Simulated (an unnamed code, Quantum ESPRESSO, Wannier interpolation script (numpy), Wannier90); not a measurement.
# free-standing square V monolayer, spacing 3.216 A: anomalous Hall and Nernst conductivities from Wannier functions, part 2 of 2

Wanted: a Wannier model of free-standing square V monolayer, spacing 3.216 A with spin–orbit coupling, checked against the run, and its Hall response.

Quantum ESPRESSO and Wannier90; PBE, plane waves, spinors with spin–orbit coupling; Wannier interpolation.

So far. Step 2 (The state with spin–orbit coupling): The run ends ferromagnetic, in the typed pattern.

### 7. Check of the interpolation

Level of this step: PBE plane-wave DFT on spinors with spin-orbit coupling, PseudoDojo norm-conserving fully relativistic potentials; Wannier interpolation (Wannier90).

Before any sum the model is held against the path.

File w.win:

```
(the same file with)
geninterp = true
```

On the command line:

```sh
> OMP_NUM_THREADS=1 postw90.x w > geninterp.out
```

What it wrote:

```text
[excerpt: banners, tables of k-points and intermediate centres left out]
                                    SYSTEM
                                    ------
                              Lattice Vectors (Ang)
                    a_1     3.216000   0.000000   0.000000
                    a_2     0.000000   3.216000   0.000000
                    a_3     0.000000   0.000000  14.000000
                   Unit Cell Volume:     144.79718  (Ang^3)
                        Reciprocal-Space Vectors (Ang^-1)
                    b_1     1.953727   0.000000   0.000000
                    b_2     0.000000   1.953727   0.000000
                    b_3     0.000000   0.000000   0.448799
 *----------------------------------------------------------------------------*
 |   Site       Fractional Coordinate          Cartesian Coordinate (Ang)     |
 +----------------------------------------------------------------------------+
 | v    1   0.00000   0.00000   0.50000   |    0.00000   0.00000   7.00000    |
 *----------------------------------------------------------------------------*
 *-------------------------------- POSTW90 -----------------------------------*
 |  Number of Wannier Functions               :                18             |
 |  Number of electrons per state             :                 1             |
 |  Scissor shift applied to conduction bands :             0.000             |
 |  Number of valence bands                   :       not defined             |
 |  Fermi energy (eV)                         :             0.000             |
 |  Output verbosity (1=low, 5=high)          :                 1             |
 |  Timing Level (1=low, 5=high)              :                 1             |
 |  Optimisation (0=memory, 3=speed)          :                 3             |
[... cut ...]
 *----------------------------------------------------------------------------*
 *----------------------------------------------------------------------------*
 *------------------------Generic Band Interpolation--------------------------*
 |  Compute Properties at given k-points      :                 T             |
 |  Calculate band gradients                  :                 F             |
 |  Write data into a single file             :                 T             |
 *----------------------------------------------------------------------------*
 *---------------------------------- K-MESH ----------------------------------*
 +----------------------------------------------------------------------------+
 |                    Distance to Nearest-Neighbour Shells                    |
 |                    ------------------------------------                    |
 |          Shell             Distance (Ang^-1)          Multiplicity         |
 |          -----             -----------------          ------------         |
 +----------------------------------------------------------------------------+
 | The b-vectors are chosen automatically                                     |
 | The following shells are used:                       1,  2                 |
 +----------------------------------------------------------------------------+
 |                        Shell   # Nearest-Neighbours                        |
 |                        -----   --------------------                        |
 |                          1               2                                 |
 |                          2               4                                 |
 +----------------------------------------------------------------------------+
 | Completeness relation is fully satisfied [Eq. (B1), PRB 56, 12847 (1997)]  |
 +----------------------------------------------------------------------------+
 |                  b_k Vectors (Ang^-1) and Weights (Ang^2)                  |
 |                  ----------------------------------------                  |
 |            No.         b_k(x)      b_k(y)      b_k(z)        w_b           |
 |            ---        --------------------------------     --------        |
 +----------------------------------------------------------------------------+
 |                           b_k Directions (Ang^-1)                          |
 |                           -----------------------                          |
 |            No.           x           y           z                         |
 |            ---        --------------------------------                     |
 +----------------------------------------------------------------------------+
 Reading restart information from file w.chk :
 written on   at 20:39:29 ... done
 *---------------------------------------------------------------------------*
 |                      Generic Band Interpolation routines                  |
 *---------------------------------------------------------------------------*
 |                                All done.                                  |
 *---------------------------------------------------------------------------*
 All done: postw90 exiting
```

Wannier model against the run's bands. Electronic bands along the path, in eV, zero at the Fermi level; # counts the bands kept:

```tsv
point	#2	#3	#4	#5	#6	#7	#8	#9
Γ	-2.28	-1.49	-0.70	0.22	0.25	0.44	0.48	1.24
halfway	-1.30	-1.14	-0.59	-0.49	0.13	0.28	1.50	1.77
X	-0.96	-0.28	-0.15	0.08	0.32	0.55	1.43	1.64
halfway	-0.78	-0.66	-0.20	-0.15	0.95	1.69	1.73	1.92
M	-0.61	-0.58	-0.03	0.62	0.80	2.22	2.24	3.17
halfway	-0.75	-0.55	-0.40	-0.33	-0.19	-0.14	1.96	1.97
Γ	-2.28	-1.49	-0.70	0.22	0.25	0.44	0.48	1.24
```

The same for DFT:

```tsv
point	#2	#3	#4	#5	#6	#7	#8	#9
Γ	-2.28	-1.49	-0.70	0.22	0.25	0.44	0.48	1.24
X	-0.96	-0.28	-0.15	0.08	0.32	0.55	1.43	1.64
M	-0.61	-0.58	-0.03	0.62	0.80	2.22	2.24	3.13
Γ	-2.28	-1.49	-0.70	0.22	0.25	0.44	0.48	1.24
```

Numbers from this step:

- miss along the path near the Fermi energy, r.m.s.: 0.0493 eV
- miss along the path near the Fermi energy, largest: 0.4412 eV

### 8. Hall conductivity by postw90

postw90 sums the same curvature point by point at zero temperature, here on a coarse mesh as a check of size and sign.

File w.win:

```
(the same file with)
berry = true
berry_task = ahc
berry_kmesh = 48 48 1
berry_curv_adpt_kmesh = 5
berry_curv_adpt_kmesh_thresh = 50
fermi_energy_min = -2.8221
fermi_energy_max = -0.8221
fermi_energy_step = 0.1
```

On the command line:

```sh
> OMP_NUM_THREADS=1 mpirun -n 2 postw90.x w > ahc.out
```

What it wrote:

```text
[excerpt: banners, tables of k-points and intermediate centres left out]
                                    SYSTEM
                                    ------
                              Lattice Vectors (Ang)
                    a_1     3.216000   0.000000   0.000000
                    a_2     0.000000   3.216000   0.000000
                    a_3     0.000000   0.000000  14.000000
                   Unit Cell Volume:     144.79718  (Ang^3)
                        Reciprocal-Space Vectors (Ang^-1)
                    b_1     1.953727   0.000000   0.000000
                    b_2     0.000000   1.953727   0.000000
                    b_3     0.000000   0.000000   0.448799
 *----------------------------------------------------------------------------*
 |   Site       Fractional Coordinate          Cartesian Coordinate (Ang)     |
 +----------------------------------------------------------------------------+
 | v    1   0.00000   0.00000   0.50000   |    0.00000   0.00000   7.00000    |
 *----------------------------------------------------------------------------*
 *-------------------------------- POSTW90 -----------------------------------*
 |  Number of Wannier Functions               :                18             |
 |  Number of electrons per state             :                 1             |
 |  Scissor shift applied to conduction bands :             0.000             |
 |  Number of valence bands                   :       not defined             |
 |  Fermi energy     :      21 steps from   -2.822 to   -0.822 eV             |
 |  Output verbosity (1=low, 5=high)          :                 1             |
 |  Timing Level (1=low, 5=high)              :                 1             |
 |  Optimisation (0=memory, 3=speed)          :                 3             |
[... cut ...]
 ==========     0.0000    -0.0000  -118.7486
 Fermi energy (ev):   -1.8221
  Points triggering refinement:    8( 0.35%)
 AHC (S/cm)       x          y          z
 ==========     0.0000    -0.0000   -64.0424
 Fermi energy (ev):   -1.7221
  Points triggering refinement:    0( 0.00%)
 AHC (S/cm)       x          y          z
 ==========     0.0000    -0.0000   -55.7587
 Fermi energy (ev):   -1.6221
  Points triggering refinement:    8( 0.35%)
 AHC (S/cm)       x          y          z
 ==========     0.0000    -0.0000  -182.7812
 Fermi energy (ev):   -1.5221
  Points triggering refinement:    0( 0.00%)
 AHC (S/cm)       x          y          z
 ==========     0.0000     0.0000   -18.7483
 Fermi energy (ev):   -1.4221
  Points triggering refinement:    0( 0.00%)
 AHC (S/cm)       x          y          z
 ==========     0.0000     0.0000   -17.1466
 Fermi energy (ev):   -1.3221
  Points triggering refinement:    0( 0.00%)
 AHC (S/cm)       x          y          z
 ==========     0.0000     0.0000   -16.3590
 Fermi energy (ev):   -1.2221
  Points triggering refinement:    0( 0.00%)
 AHC (S/cm)       x          y          z
 ==========     0.0000    -0.0000   -19.3586
 Fermi energy (ev):   -1.1221
  Points triggering refinement:    0( 0.00%)
 AHC (S/cm)       x          y          z
 ==========     0.0000    -0.0000   -18.5075
 Fermi energy (ev):   -1.0221
  Points triggering refinement:    0( 0.00%)
 AHC (S/cm)       x          y          z
 ==========     0.0000    -0.0000   -19.3409
 Fermi energy (ev):   -0.9221
  Points triggering refinement:    0( 0.00%)
 AHC (S/cm)       x          y          z
 ==========     0.0000    -0.0000   -19.8315
 Fermi energy (ev):   -0.8221
  Points triggering refinement:    0( 0.00%)
 AHC (S/cm)       x          y          z
 ==========     0.0000    -0.0000   -27.1546
 All done: postw90 exiting
```

Hardware: 2 MPI ranks.

T = 0 K, mesh [48, 48, 1]. The anomalous Hall conductivity, xy by shift of the Fermi energy, zero at the Fermi energy typed for the model:

```tsv
shift of the Fermi energy (eV)	anomalous Hall conductivity, xy (e²/h)
-1.000	1.98
-0.900	0.215
-0.800	0.088
-0.700	0.055
-0.600	0.807
-0.500	0.222
-0.400	0.121
-0.300	0.162
-0.200	-0.148
-0.100	-0.429
0.000	-0.231
0.100	-0.202
0.200	-0.661
0.300	-0.068
0.400	-0.062
0.500	-0.059
0.600	-0.07
0.700	-0.067
0.800	-0.07
0.900	-0.072
1.000	-0.098
```

The scan is centred on the Fermi energy typed for the model. At zero temperature and on this coarse mesh it is a rough check.

### 9. Interpolation on dense meshes

Now the model is summed over the zone. Several meshes show the convergence; the finer ones use the symmetry of the state to skip equivalent points.

A script takes Wannier90's subspace and gauge as they are, with no iterations of its own, and reads the exact spin matrices. Pairs of states closer than 0.02 eV are damped in the spin and orbital sums (the key broadening serves the optics alone). Meshes are rounded to multiples of the Wannier mesh, and the results are averaged over the point group, which imposes its zeros and equalities. The cell holds 14.0 Å along the normal, vacuum included. Logs give S/cm of that cell; tables and results give the sheet's conductance, and components with a current or field along the normal have no meaning. The axis is that of the majority spin, which the programs print as a positive magnetization.

File berry.in:

```
seed = w
model = wannier90
reduce_mesh = true
fermi_energy = -1.82211
temperature = 300
threads = 2
electrons = 5
moments = 0.000 0.000 3.370
meshes = 52 52 1  108 108 1  164 164 1
outer_window = -5.87 19.81
frozen_window = -5.87 1.18
broadening = 0.2
plane = -0.5 -0.5 -0.0  1 0 0  0 1 0
plane_points = 61
node_window = 0.2
node_mesh = 14
```

On the command line:

```sh
> python berry.py berry.in
```

What it wrote:

```text
Wannier interpolation of Berry-phase quantities

 bands 81, functions 18, k-points 16 (4 4 1), neighbours 6
 states in the outer window: 65 to 80; frozen: 8 to 13
 subspace: Omega_I = 20.5017 A^2 [...]; least singular value of the projections 2.41e-01; [...]; share on the trial orbitals 0.9652
 total spread 33.2522 A^2
   n      centre (A)                     spread (A^2)
   1    0.0000    0.0000    7.0000     2.4748
   2    0.0000    0.0000    7.0000     2.5505
   3    0.0000    0.0000    7.0000     4.0920
   4    0.0000    0.0000    7.0000     3.2392
   5    0.0000    0.0000    7.0000     2.7147
   6    0.0000    0.0000    7.0000     2.9223
[...]
sums are averaged over 16 operations of the point group (8 with time reversal)
 Fermi level of the model for 5 electrons at 300 K: -1.8546 eV (-33 meV from the typed one)
 model ready after 1 s

 anomalous Hall conductivity at the Fermi level (S/cm)
   mesh            T = 0: yz          zx          xy    |  T: yz          zx          xy       seconds   points summed
   52   52    1          0.0         0.0       -86.3  |         0.0         0.0      -102.0       1.0      2704
  108  108    1          0.0         0.0       -60.1  |         0.0         0.0       -98.9       0.6      1680
  164  164    1          0.0         0.0       -63.9  |         0.0         0.0       -94.6       1.3      3696
 mesh 52 52 1: spin Hall z:xy x:yz y:zx      35.8       0.0       5.2; orbital     294.0     -54.9      31.5; Nernst   0.000   0.000  -1.117
 mesh 108 108 1: spin Hall z:xy x:yz y:zx      36.1       0.0       3.9; orbital     288.9     -54.9      29.5; Nernst   0.000   0.000  -0.960
 mesh 164 164 1: spin Hall z:xy x:yz y:zx      35.5       0.0       3.4; orbital     288.7     -54.9      26.0; Nernst   0.000   0.000  -0.869
 largest part removed by the averaging on the shifted mesh 52 52 1 (noise of model and mesh): ahc 0, shc 2, ohc 10

 at the Fermi level, T = 300 K: states below 5.000, density of states 4.349 /eV a cell
 anomalous Nernst conductivity yz zx xy (A/(m K)):     0.000     0.000    -0.869
 plasma energies xx yy zz (eV):    2.923    2.923    0.000
 spin moment of the model (muB):    0.000    0.000    3.923
 orbital moment about the atoms (muB):   0.0000   0.0000  -0.0683
 spin Hall conductivity ((hbar/e) S/cm); rows current, columns field
   x         0.0        0.0        0.0
             0.0        0.0        0.0
             0.0       -3.4        0.0
   y         0.0        0.0        0.0
             0.0        0.0        0.0
             3.4        0.0        0.0
   z         0.0       35.5        0.0
           -35.5        0.0        0.0
             0.0        0.0        0.0
 orbital (atom-centred) Hall conductivity ((hbar/e) S/cm); rows current, columns field
   x         0.0        0.0        0.0
             0.0        0.0      -54.9
             0.0      -26.0        0.0
   y         0.0        0.0       54.9
             0.0        0.0        0.0
            26.0        0.0        0.0
   z         0.0      288.7        0.0
          -288.7        0.0        0.0
             0.0        0.0        0.0
[...]
curvature map on 61 x 61 points: largest |Omega| x y z (A^2)        0.0        0.0       28.9

 touching points of neighbouring bands within 0.2 eV: 20 found (0 s; the search isn't exhaustive)
    k (fractional)              lower band  E-EF (eV)  Chern number
  -0.2761  -0.2025   0.0000        6      -0.079 line or unresolved
  -0.2025  -0.2761   0.0000        6      -0.079 line or unresolved
  -0.2736   0.2972   0.0000        6      -0.115 line or unresolved
   0.2972  -0.2736   0.0000        6      -0.115 line or unresolved
   0.2292   0.1585   0.0000        6       0.033 line or unresolved
   0.1585   0.2292   0.0000        6       0.033 line or unresolved
  -0.1235   0.2150   0.0000        6       0.113 line or unresolved
   0.2150  -0.1235   0.0000        6       0.113 line or unresolved
   0.1007  -0.2063   0.0000        6       0.163 line or unresolved
  -0.2063   0.1007   0.0000        6       0.163 line or unresolved
   0.2183   0.3617   0.0000        6       0.091 line or unresolved
   0.3617   0.2184   0.0000        6       0.091 line or unresolved
  -0.2164  -0.1273   0.0000        6       0.105 line or unresolved
  -0.1273  -0.2164   0.0000        6       0.105 line or unresolved
  -0.4885   0.2355   0.0000        4      -0.127 line or unresolved
   0.2355  -0.4885   0.0000        4      -0.127 line or unresolved
  -0.0680  -0.4121   0.0000        5       0.037 line or unresolved
  -0.4121  -0.0680   0.0000        5       0.037 line or unresolved
  -0.2366  -0.4624   0.0000        4      -0.132 line or unresolved
  -0.4624  -0.2366   0.0000        4      -0.132 line or unresolved

 done after 5 s
```

Elapsed: 5.3 s, on 2 threads; peak memory 0.11 GiB; 8.2 s of CPU time.

The model misses the run's bands near the Fermi energy by more than 50 meV r.m.s. or 400 meV, so its sums are not taken as properties.

Numbers from this step:

| Property | Result |
| --- | --- |
| least singular value of the projections | 0.2414 |
| miss along the path near the Fermi energy, r.m.s. | 0.0493 eV |
| miss along the path near the Fermi energy, largest | 0.4412 eV |

### 10. Outcome

```
Hall conductivities : none obtained
```

In words: No Hall value is taken from this chain: the model missed its limits, as told above.

[Logs and program files are shortened in this print: banners, set-up blocks, solver, clock and traceback lines can be left out without a mark of their own.]

[Logs are printed without paths, hosts, clocks, repeated set-up lines and the standing remarks that a program may print on its own settings, such as how far it seeks lower states.]

[Hosts, paths, dates, database ids (printed as entryN), source tags and the programs' standing remarks are cut or masked in the printed files.]

[Where a cell is said to come from a database of computed structures, the database is the Materials Project.]

[Lattice constants of own cells that a recipe calls measured were typed without a cited source.]

[This study's Quantum ESPRESSO runs used version 7.5.]
